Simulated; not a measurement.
# Polarity and tunnelling in TaN/SiC/NbB2, part 2 of 3

Aim: does the conductance of TaN/SiC/NbB2 change when the barrier's polarity is reversed? The lower electrode is TaN rock salt(111), the upper one NbB2 AlB2(0001); the barrier is SiC wurtzite(0001) (whole bilayers). In the first transport cell, after relaxation, the nearest pair of electrode and barrier is Ta–C at 2.15 Å, along the normal, at the lower face and Nb–C at 2.67 Å, along the normal, at the upper one. All share a net of side 3.125 Å, which strains the lower electrode by +0.0 %, the upper one by +0.5 % and the barrier by +1.1 %, against typed lattice constants near PBE's. The first steps treat the bulk electrodes alone.

PBE DFT, plane waves, PAW files (the session's first sound run).

So far. Step 4 (Relaxation, polarity C face on the lower electrode): The largest force component on a free atom ends at 0.022 eV/Å. The work functions of the outer faces are 5.67 and 6.23 eV.

## (5) The open system: T(E), polarity C face on the lower electrode, gap between the electrodes 12.38 Å

This step: PBE DFT, plane waves, PAW files; ballistic transmission by layer matching between semi-infinite leads.

System of this step: TaN/SiC/NbB2. The cell holds 45 atoms: 8 Ta, 7 N, 4 C, 4 Si, 8 Nb and 14 B. Cell: a = 3.125 Å, b = 3.125 Å, c = 67.377 Å, α = 90.0°, β = 90.0°, γ = 120.0°. Regions: left electrode, 15 atoms (8 Ta and 7 N); barrier, 8 atoms (4 C and 4 Si); right electrode, 22 atoms (8 Nb and 14 B). Vacuum lies along c.

The relaxed core is set between ideal electrode layers (this cell holds 8 atomic planes between the electrodes; where that differs from the relaxed slab, whole periods were copied in or cut out without a new relaxation), which the solver continues as semi-infinite leads. A wide energy window on a coarse mesh (12×12) shows where the Fermi level lies against the barrier's bands; the projected density of states shows how far the metals' states reach in.

Input file input.yaml:

```yaml
crystal:
  lattice:
    - [3.125, 0.0, 0.0]
    - [-1.5625, 2.7063293868, 0.0]
    - [0.0, 0.0, 67.3769018436]
  atoms:
    - { symbol: Ta, position: [0.33333333, 0.66666667, 0.1038931712] }
    - { symbol: "N", position: [0.66666667, 0.33333333, 0.1227877109] }
    - { symbol: Ta, position: [0.0, 0.0, 0.1416822505] }
    - { symbol: "N", position: [0.33333333, 0.66666667, 0.1605767901] }
    - { symbol: Ta, position: [0.66666667, 0.33333333, 0.1794713297] }
    - { symbol: "N", position: [0.0, 0.0, 0.1983658694] }
    - { symbol: Ta, position: [0.33333333, 0.66666667, 0.217260409] }
    - { symbol: "N", position: [0.66666667, 0.33333333, 0.2361549486] }
    - { symbol: Ta, position: [0.0, 0.0, 0.2550494883] }
    - { symbol: "N", position: [0.33333333, 0.66666667, 0.2739440279] }
    - { symbol: Ta, position: [0.66666667, 0.33333333, 0.2928385675] }
    - { symbol: "N", position: [0.0, 0.0, 0.3117331071] }
    - { symbol: Ta, position: [0.33333333, 0.66666667, 0.3306276468] }
    - { symbol: "N", position: [0.66666667, 0.33333333, 0.3495221864] }
    - { symbol: Ta, position: [0.0, 0.0, 0.369261845] }
    - { symbol: C, position: [0.0, 0.0, 0.4012276138] }
    - { symbol: Si, position: [0.33333333, 0.66666667, 0.4092930233] }
    - { symbol: C, position: [0.33333333, 0.66666667, 0.4383903837] }
    - { symbol: Si, position: [0.0, 0.0, 0.4469304883] }
    - { symbol: C, position: [0.0, 0.0, 0.4758643057] }
    - { symbol: Si, position: [0.33333333, 0.66666667, 0.4844328933] }
    - { symbol: C, position: [0.33333333, 0.66666667, 0.5132831988] }
    - { symbol: Si, position: [0.0, 0.0, 0.5221832437] }
    - { symbol: Nb, position: [0.33333333, 0.66666667, 0.5529458132] }
    - { symbol: B, position: [0.66666667, 0.33333333, 0.5761615997] }
    - { symbol: B, position: [0.0, 0.0, 0.5761615997] }
    - { symbol: Nb, position: [0.33333333, 0.66666667, 0.6007727711] }
    - { symbol: B, position: [0.66666667, 0.33333333, 0.6253839426] }
    - { symbol: B, position: [0.0, 0.0, 0.6253839426] }
    - { symbol: Nb, position: [0.33333333, 0.66666667, 0.6499951141] }
    - { symbol: B, position: [0.66666667, 0.33333333, 0.6746062856] }
    - { symbol: B, position: [0.0, 0.0, 0.6746062856] }
    - { symbol: Nb, position: [0.33333333, 0.66666667, 0.699217457] }
    - { symbol: B, position: [0.66666667, 0.33333333, 0.7238286285] }
    - { symbol: B, position: [0.0, 0.0, 0.7238286285] }
    - { symbol: Nb, position: [0.33333333, 0.66666667, 0.7484398] }
    - { symbol: B, position: [0.66666667, 0.33333333, 0.7730509714] }
    - { symbol: B, position: [0.0, 0.0, 0.7730509714] }
    - { symbol: Nb, position: [0.33333333, 0.66666667, 0.7976621429] }
    - { symbol: B, position: [0.66666667, 0.33333333, 0.8222733144] }
    - { symbol: B, position: [0.0, 0.0, 0.8222733144] }
    - { symbol: Nb, position: [0.33333333, 0.66666667, 0.8468844858] }
    - { symbol: B, position: [0.66666667, 0.33333333, 0.8714956573] }
    - { symbol: B, position: [0.0, 0.0, 0.8714956573] }
    - { symbol: Nb, position: [0.33333333, 0.66666667, 0.8961068288] }
kpoints:
  mp_grid: { grid: [12, 12, 1] }
scf:
  occupations: { method: fermi_dirac, width: 0.1 }
  max_iter: 150
hamiltonian:
  xc: pbe
output:
  transmission:
    kmesh: [12, 12]
    e_range: [-4, 2]
    de: 0.1
    leads: [[6, 8], [33, 36]]
  dos: { projected: true, e_range: [-6, 5], de: 0.05 }
  write_potential: true
  write_density: true
  volumetric_format: npy
  elf: true
```

On the command line:

```
$ dft run input.yaml --threads 4 --pin off --max-ram 10240MiB --backend cpu --events-out ev --progress --plain --runs-dir out
```

The job ended after 3 min (4 threads of Arm Neoverse V2, shared host; peak memory 4.1 GiB).

This run has no spin polarisation although its electron count is odd.

This step gave:

```
free energy                                         : -124319.7757 eV
Fermi energy                                        : 13.85 eV
level to which the leads are filled                 : 0 eV from the Fermi level
transmission at the Fermi level (a spin, zone mean) : 0.01456
channels of the lower lead                          : 1.875
channels of the upper lead                          : 1.326
potential step in the lower lead                    : 21.4 meV
potential step in the upper lead                    : 19.3 meV
```

One spin. Table of transmission, zone mean by energy, zero at the Fermi level:

| energy (eV) | transmission, zone mean |
| --- | --- |
| -4.00 | 0.0556 |
| -3.90 | 0.0762 |
| -3.80 | 0.0519 |
| -3.70 | 0.0947 |
| -3.60 | 0.0777 |
| -3.40 | 0.0507 |
| -3.20 | 0.0404 |
| -3.00 | 0.0475 |
| -2.90 | 0.0676 |
| -2.80 | 0.0208 |
| -2.60 | 0.0152 |
| -2.30 | 0.0474 |
| -2.10 | 0.0129 |
| -1.90 | 0.0137 |
| -1.80 | 0.0482 |
| -1.70 | 0.0415 |
| -1.50 | 0.00706 |
| -1.30 | 0.00865 |
| -1.10 | 0.00305 |
| -0.90 | 0.00280 |
| -0.70 | 0.00237 |
| -0.50 | 0.00502 |
| -0.30 | 0.00655 |
| -0.10 | 0.00556 |
| 0.00 | 0.0146 |
| 0.10 | 0.00503 |
| 0.30 | 0.00475 |
| 0.60 | 0.00576 |
| 0.80 | 0.00722 |
| 1.00 | 0.0179 |
| 1.20 | 0.00860 |
| 1.40 | 0.00937 |
| 1.60 | 0.0143 |
| 1.80 | 0.0295 |
| 2.00 | 0.0457 |

One spin. Table of open channels, zone mean by energy, zero at the Fermi level:

| energy (eV) | lower lead | upper lead |
| --- | --- | --- |
| -4.00 | 0.333 | 0.854 |
| -3.80 | 0.333 | 0.896 |
| -3.60 | 0.396 | 0.868 |
| -3.40 | 0.396 | 0.931 |
| -3.20 | 0.562 | 0.889 |
| -3.00 | 0.646 | 0.688 |
| -2.80 | 0.729 | 0.729 |
| -2.60 | 0.729 | 0.646 |
| -2.30 | 0.938 | 0.354 |
| -2.10 | 1.02 | 0.271 |
| -1.90 | 1.21 | 0.215 |
| -1.70 | 1.25 | 0.271 |
| -1.50 | 1.33 | 0.312 |
| -1.30 | 1.38 | 0.521 |
| -1.10 | 1.46 | 0.785 |
| -0.90 | 1.58 | 0.743 |
| -0.70 | 1.67 | 0.993 |
| -0.50 | 1.67 | 1.08 |
| -0.30 | 1.88 | 1.20 |
| -0.10 | 1.88 | 1.33 |
| 0.00 | 1.88 | 1.33 |
| 0.10 | 1.89 | 1.35 |
| 0.30 | 1.93 | 1.60 |
| 0.60 | 2.01 | 1.96 |
| 0.80 | 2.22 | 2.16 |
| 1.00 | 2.43 | 1.92 |
| 1.20 | 2.51 | 2.12 |
| 1.40 | 2.60 | 1.95 |
| 1.60 | 2.94 | 1.78 |
| 1.80 | 3.15 | 1.81 |
| 2.00 | 3.31 | 1.97 |

Transmission over k1 and k2. At 0.0000 eV from the Fermi level; zeros and values more than six decades under the largest are shown at that floor.

log10 of the mean of each cell; the least values stand at a floor. Values, 12 rows by 12 columns:
```
-4.7 -6.7 -2.9 -2.5 -2.5 -2.9 -6.7 -4.7 -0.7 -1.9 -1.9 -0.7
-1.3 -2.9 -6.7 -2.7 -3.1 -2.7 -6.7 -2.9 -1.3 -1.9 -6.7 -1.9
-1.8 -2.5 -2.7 -5.0 -3.0 -3.0 -5.0 -2.7 -2.5 -1.8 -1.9 -1.9
-1.3 -2.5 -3.1 -3.0 -2.6 -4.2 -2.6 -3.0 -3.1 -2.5 -1.3 -0.7
-4.7 -2.9 -2.7 -3.0 -4.2 -4.1 -4.1 -4.2 -3.0 -2.7 -2.9 -4.7
-6.7 -6.7 -6.7 -5.0 -2.6 -4.1 -1.6 -4.1 -2.6 -5.0 -6.7 -6.7
-4.7 -4.7 -2.9 -2.7 -3.0 -4.2 -4.1 -4.1 -4.2 -3.0 -2.7 -2.9
-1.3 -0.7 -1.3 -2.5 -3.1 -3.0 -2.6 -4.2 -2.6 -3.0 -3.1 -2.5
-1.8 -1.9 -1.9 -1.8 -2.5 -2.7 -5.0 -3.0 -3.0 -5.0 -2.7 -2.5
-1.3 -1.9 -6.7 -1.9 -1.3 -2.9 -6.7 -2.7 -3.1 -2.7 -6.7 -2.9
-4.7 -0.7 -1.9 -1.9 -0.7 -4.7 -6.7 -2.9 -2.5 -2.5 -2.9 -6.7
-6.7 -4.7 -1.3 -1.8 -1.3 -4.7 -6.7 -4.7 -1.3 -1.8 -1.3 -4.7
```
Columns: k1 (b1) from -0.5 to 0.417; rows upwards: k2 (b2) from -0.5 to 0.417.

Open channels of the lower lead over k1 and k2. At 0.0000 eV from the Fermi level.

Ten even steps from '0' (0.00) to '9' (3.00):
```
336666333663
363636363606
666999966666
363999993633
366999999663
333999999933
336699999966
333639999936
666666999966
360636363636
336633366663
333633333633
```
Columns: k1 (b1) from -0.5 to 0.417; rows upwards: k2 (b2) from -0.5 to 0.417.

Open channels of the upper lead over k1 and k2. At 0.0000 eV from the Fermi level.

Ten even steps from '0' (0.00) to '9' (5.00):
```
202222022222
220424022202
424444442422
222462642222
224426624422
000466966400
222442662442
222224626422
422424444442
220222042402
222222022220
022422022422
```
Columns: k1 (b1) from -0.5 to 0.417; rows upwards: k2 (b2) from -0.5 to 0.417.

Projected DOS an atom over height of the atomic layer and energy from the Fermi level. Layers: Ta N Ta N Ta N Ta N Ta N Ta N Ta N Ta C Si C Si C Si C Si Nb B2 Nb B2 Nb B2 Nb B2 Nb B2 Nb B2 Nb B2 Nb; projections on atoms miss part of the total, and the computed bands can run out at the top of the range; a column is the mean of 3 neighbouring layers, the last of those left over.

Ten even steps from '_' (0.01 states/eV) to '@' (1.34 states/eV), each cell a mean:
```
**==##==**....::==**--##++
%%==##==%%__..--++%%==##--
@@**@@**##____--==%%==##==
%%==##==++____==--++--****
**--++--++____----++--++##
++::==::==____----==--++++
==::--::==____::::++--==++
==::--::++____::::--::--**
++::--::==____....--..::##
==::::..--____....::..::##
--..::..--..__..__..__..::
--..::..::--__::________..
--..::..--++..::__..__..::
::__....::==::--......::--
......__..--::--..::..----
________..======::--::--::
__________==--====++--++--
__________----====++==++--
__________::--==**##****--
__....::..--::----==--==::
::--::----::::--::::::--::
====--==++::::::--------::
```
Columns: height of the atomic layer (Å) from 8.27 to 59.5 (not evenly spaced); rows upwards: energy from the Fermi level (eV) from -6 to 3.

Electrostatic potential energy in the ca plane at fractional y = 0.667, with atoms of Ta and N and Si and C and Nb within 0.2 Å of it. With pseudopotentials it is smooth inside the atoms' cores, unlike the true potential.

Values in eV, 5 rows by 16 columns, each cell a mean:
```
 15   8   7  13  12  14   8   6  13  12   8  11  11  10   9  11
 13   9  10  13   6  12   9   9   7   2  10   8   0  10  10   1
  3 -22  12   6 -32   0 -23   9 -21 -41   9  -8 -49   2   6 -46
 -2 -40  12   4 -44  -5 -41   8 -30 -51   7 -13 -60  -1   4 -57
 11   6  12  12  -4  10   5  10  -1 -11  10   4 -15   8   9 -13
```
Columns run along c (16.0 Å, from fractional 0.42 to 0.66 of the cell; values clipped at the 3rd and 97th percentile), rows up along a (3.1 Å). Atoms in or near the plane, at fractional coordinates: C at (0.44, 0.33), Si at (0.48, 0.33), C at (0.51, 0.33), Nb at (0.55, 0.33), Nb at (0.60, 0.33), Nb at (0.65, 0.33).

Valence density in the ca plane at fractional y = 0.667, with atoms of Ta and N and Si and C and Nb within 0.2 Å of it. It is the smooth field of the valence electrons, not physical close to the nuclei.

Values in e/Å³, 5 rows by 16 columns, each cell a mean:
```
0.3 0.3 0.4 0.1 0.2 0.3 0.2 0.3 0.6 0.5 0.3 0.4 0.6 0.3 0.3 0.6
0.3 0.2 0.5 0.2 0.4 0.4 0.3 0.7 0.5 0.4 0.7 0.4 0.5 0.6 0.5 0.5
0.5 0.2 0.3 0.4 1.3 0.6 1.2 3.7 0.5 0.6 3.8 1.1 0.3 2.9 2.2 0.3
0.6 0.2 0.2 0.5 1.5 0.7 1.5 4.5 0.6 0.7 4.6 1.4 0.3 3.6 2.8 0.2
0.4 0.2 0.5 0.3 0.7 0.4 0.5 1.4 0.4 0.4 1.4 0.5 0.4 1.1 0.9 0.4
```
Columns run along c (16.0 Å, from fractional 0.45 to 0.68 of the cell), rows up along a (3.1 Å). Atoms in or near the plane, at fractional coordinates: Si at (0.48, 0.33), C at (0.51, 0.33), Nb at (0.55, 0.33), Nb at (0.60, 0.33), Nb at (0.65, 0.33).

ELF in the ca plane at fractional y = 0.667, with atoms of Ta and N and Si and C and Nb within 0.2 Å of it. It is the smooth field of the valence electrons, not physical close to the nuclei.

Values, 5 rows by 16 columns, each cell a mean:
```
0.13 0.42 0.33 0.53 0.62 0.14 0.39 0.44 0.41 0.33 0.75 0.56 0.26 0.67 0.71 0.27
0.31 0.68 0.41 0.49 0.68 0.31 0.66 0.49 0.30 0.30 0.58 0.40 0.30 0.49 0.53 0.30
0.73 0.60 0.43 0.28 0.35 0.69 0.60 0.45 0.48 0.61 0.25 0.38 0.65 0.28 0.26 0.64
0.81 0.43 0.42 0.22 0.26 0.76 0.43 0.44 0.52 0.57 0.20 0.42 0.58 0.29 0.25 0.58
0.47 0.77 0.44 0.44 0.63 0.46 0.76 0.49 0.33 0.41 0.44 0.33 0.46 0.36 0.39 0.44
```
Columns run along c (16.0 Å, from fractional 0.42 to 0.66 of the cell), rows up along a (3.1 Å). Atoms in or near the plane, at fractional coordinates: C at (0.44, 0.33), Si at (0.48, 0.33), C at (0.51, 0.33), Nb at (0.55, 0.33), Nb at (0.60, 0.33), Nb at (0.65, 0.33).

At the Fermi level the transmission is 0.015, as a zone mean for one spin on this coarse mesh. At the Fermi level the layers of this cell's barrier hold from 0.014 to 0.12 states an eV and atom. In the worse lead the potential repeats within 21 meV, which the program lets pass.

## (6) Conductance, polarity C face on the lower electrode, gap between the electrodes 12.38 Å

The conductance needs T(E) within ten thermal energies of the Fermi level, on steps under 1.5 kT, and a finer mesh (30×30), since the current can rest on few wavevectors.

input.yaml, as its differences from that of step 5:

```diff
@@ -60,10 +60,5 @@
   transmission:
-    kmesh: [12, 12]
-    e_range: [-4, 2]
-    de: 0.1
+    kmesh: [30, 30]
+    e_range: [-0.26, 0.27]
+    de: 0.0375
     leads: [[6, 8], [33, 36]]
-  dos: { projected: true, e_range: [-6, 5], de: 0.05 }
-  write_potential: true
-  write_density: true
-  volumetric_format: npy
-  elf: true
```

Run time: 3.7 min. Hardware: 4 threads; peak memory 3.5 GiB; 13 min of CPU time.

Numbers from this step:

One spin. Table of transmission, zone mean by energy, zero at the Fermi level:

| energy (eV) | transmission, zone mean |
| --- | --- |
| -0.260 | 0.00640 |
| -0.223 | 0.00602 |
| -0.185 | 0.00763 |
| -0.147 | 0.00741 |
| -0.110 | 0.00883 |
| -0.072 | 0.00833 |
| -0.035 | 0.00721 |
| 0.003 | 0.00938 |
| 0.040 | 0.00748 |
| 0.077 | 0.00774 |
| 0.115 | 0.00625 |
| 0.152 | 0.00646 |
| 0.190 | 0.00488 |
| 0.228 | 0.00452 |
| 0.265 | 0.00530 |

One spin. The open channels, zone mean by energy, zero at the Fermi level:

| energy (eV) | lower lead | upper lead |
| --- | --- | --- |
| -0.260 | 1.83 | 1.15 |
| -0.223 | 1.84 | 1.16 |
| -0.185 | 1.87 | 1.23 |
| -0.147 | 1.83 | 1.25 |
| -0.110 | 1.88 | 1.31 |
| -0.072 | 1.81 | 1.32 |
| -0.035 | 1.83 | 1.33 |
| 0.003 | 1.85 | 1.35 |
| 0.040 | 1.85 | 1.37 |
| 0.077 | 1.81 | 1.38 |
| 0.115 | 1.82 | 1.40 |
| 0.152 | 1.88 | 1.46 |
| 0.190 | 1.86 | 1.43 |
| 0.228 | 1.86 | 1.52 |
| 0.265 | 1.87 | 1.56 |

Transmission over k1 and k2. At 0.0025 eV from the Fermi level; zeros and values more than six decades under the largest are shown at that floor.

log10 of the mean of each cell; the least values stand at a floor. Values, 12 rows by 16 columns:
```
-3.7 -4.2 -2.3 -2.2 -2.2 -2.3 -2.2 -3.0 -6.5 -3.7 -1.2 -1.3 -1.9 -1.9 -1.1 -1.5
-1.7 -2.6 -3.5 -3.2 -2.7 -3.2 -2.8 -3.1 -6.5 -2.5 -1.4 -1.5 -2.1 -2.5 -1.8 -1.4
-1.9 -2.4 -3.0 -2.6 -2.5 -2.8 -2.8 -2.5 -2.9 -2.7 -2.5 -1.9 -1.8 -2.1 -2.1 -1.8
-1.7 -2.6 -3.1 -2.6 -2.9 -3.0 -4.1 -3.8 -2.8 -2.7 -2.9 -2.8 -2.1 -1.7 -1.1 -1.1
-2.0 -2.4 -2.9 -2.6 -3.2 -3.7 -2.9 -2.4 -2.9 -3.8 -3.0 -2.7 -2.7 -2.1 -2.1 -2.4
-4.4 -3.2 -3.5 -2.7 -2.9 -3.0 -2.6 -2.3 -2.1 -2.8 -3.0 -2.7 -2.7 -3.4 -3.5 -5.1
-3.7 -3.7 -2.7 -2.9 -2.5 -3.1 -3.6 -2.2 -2.4 -2.2 -3.1 -3.8 -2.6 -2.6 -3.1 -2.7
-1.6 -0.9 -1.4 -2.1 -2.8 -2.9 -3.0 -3.9 -2.8 -3.1 -3.0 -3.5 -2.8 -2.8 -3.0 -2.1
-1.8 -1.8 -1.8 -1.8 -2.0 -2.7 -2.7 -2.5 -2.9 -3.2 -3.3 -2.8 -2.6 -2.6 -3.0 -2.1
-1.7 -1.9 -2.4 -2.1 -1.9 -1.8 -2.3 -2.9 -2.9 -2.5 -2.7 -2.6 -2.5 -3.2 -2.9 -2.1
-1.9 -1.0 -1.7 -2.2 -1.9 -1.0 -2.1 -3.2 -6.5 -2.9 -2.8 -3.0 -2.9 -2.8 -3.5 -2.6
-4.7 -1.6 -1.5 -1.7 -1.8 -1.3 -2.2 -4.7 -6.5 -2.7 -1.8 -1.9 -1.9 -1.7 -2.3 -5.2
```
Columns: k1 (b1) from -0.5 to 0.467; rows upwards: k2 (b2) from -0.5 to 0.467.

G = 7.5e12 S/m² (1/G = 0.134 Ω µm²). The largest error estimate is 48 %, from the leads' potential steps. In the worse lead the potential repeats within 21 meV, which the program lets pass, though it still puts 48 % of error on the junction's conductance through them. By hand, Landauer's formula with T at one energy: G = (e²/h) ΣT / A = 3.874e-5 S × 0.0188 / 8.457 Å² = 8.6e12 S/m², with T summed over both spins. The printed value averages T over the Fermi window and is 0.87 times this.

## (7) Relaxing the interfaces, polarity Si face on the lower electrode

This step: PBE DFT, plane waves, PAW files.

System of this step: TaN/SiC/NbB2. The cell holds 18 atoms: 2 N, 2 Ta, 4 Si, 4 C, 2 Nb and 4 B. Its edges and angles: a = 3.125 Å, b = 3.125 Å, c = 37.624 Å, α = 90.0°, β = 90.0°, γ = 120.0°. Vacuum lies along c.

The new interface needs a relaxation of its own, since bond lengths at the faces set the dipole and the overlap. A short slab in vacuum serves: only the barrier and the layers next to it are taken over, and later cells can add or drop layers in the barrier's middle. The dipole correction removes the field that unlike faces would set up across the vacuum.

Input file input.yaml:

```yaml
crystal:
  lattice:
    - [3.125, 0.0, 0.0]
    - [-1.5625, 2.7063293868, 0.0]
    - [0.0, 0.0, 37.6238359874]
  atoms:
    - { symbol: "N", position: [0.0, 0.0, 0.2126311629] }
    - { symbol: Ta, position: [0.33333333, 0.66666667, 0.2465474767] }
    - { symbol: "N", position: [0.66666667, 0.33333333, 0.2804637904] }
    - { symbol: Ta, position: [0.0, 0.0, 0.3143801042] }
    - { symbol: Si, position: [0.33333333, 0.66666667, 0.3733612522] }
    - { symbol: C, position: [0.66666667, 0.33333333, 0.3898046983] }
    - { symbol: Si, position: [0.66666667, 0.33333333, 0.4402045291] }
    - { symbol: C, position: [0.33333333, 0.66666667, 0.4566479752] }
    - { symbol: Si, position: [0.33333333, 0.66666667, 0.5070478059] }
    - { symbol: C, position: [0.66666667, 0.33333333, 0.523491252] }
    - { symbol: Si, position: [0.66666667, 0.33333333, 0.5738910828] }
    - { symbol: C, position: [0.33333333, 0.66666667, 0.5903345289] }
    - { symbol: Nb, position: [0.33333333, 0.66666667, 0.6554528225] }
    - { symbol: B, position: [0.66666667, 0.33333333, 0.6994248274] }
    - { symbol: B, position: [0.0, 0.0, 0.6994248274] }
    - { symbol: Nb, position: [0.33333333, 0.66666667, 0.7433968322] }
    - { symbol: B, position: [0.66666667, 0.33333333, 0.7873688371] }
    - { symbol: B, position: [0.0, 0.0, 0.7873688371] }
kpoints:
  mp_grid: { grid: [8, 8, 1] }
scf:
  occupations: { method: fermi_dirac, width: 0.1 }
  max_iter: 150
hamiltonian:
  xc: pbe
efield:
  axis: 3
  dipole_correction: true
relax:
  f_tol: 0.04
  max_steps: 90
output:
  forces: true
```

It took 25 s on 4 threads; peak memory 0.92 GiB.

The steps of the relaxation:

| step | energy less that of the first step (eV) | largest force component (eV/Å) |
| --- | --- | --- |
| 1 | 0.0000 | 4.9446 |
| 2 | -1.2898 | 0.9253 |
| 3 | -1.5236 | 0.7613 |
| 4 | -1.5411 | 0.4080 |
| 5 | -1.5483 | 0.1217 |
| 6 | -1.5493 | 0.0210 |

Forces are held to the 6 operations that the run works with; a distortion that breaks them can't arise in this run.

The atoms that moved most (Å):

| atom | dx | dy | dz | length |
| --- | --- | --- | --- | --- |
| N1 | 0.000 | 0.000 | 0.238 | 0.238 |
| B18 | 0.000 | 0.000 | -0.224 | 0.224 |
| B17 | 0.000 | 0.000 | -0.223 | 0.223 |
| B14 | 0.000 | 0.000 | -0.199 | 0.199 |
| Si11 | 0.000 | 0.000 | 0.198 | 0.198 |
| B15 | 0.000 | 0.000 | -0.196 | 0.196 |
| Nb16 | 0.000 | 0.000 | -0.184 | 0.184 |
| Si9 | 0.000 | 0.000 | 0.172 | 0.172 |

This step gave:

```yaml
free_energy: -33913.0189 eV
fermi_energy: 6.049 eV
work_function_upper_face: 6.153 eV
work_function_lower_face: 5.741 eV
dipole_moment: -0.01925 e·Å
dipole_field: -0.01095 V/Å
```

The largest force component on a free atom ends at 0.021 eV/Å. The work functions of the outer faces are 5.74 and 6.15 eV.

[end of part 2 of 3]

[Logs are printed without paths, hosts, clocks, repeated set-up lines and the standing remarks that a program may print on its own settings, such as how far it seeks lower states.]

[Hosts, paths, dates, database ids (printed as entryN), source tags and the programs' standing remarks are cut or masked in the printed files.]
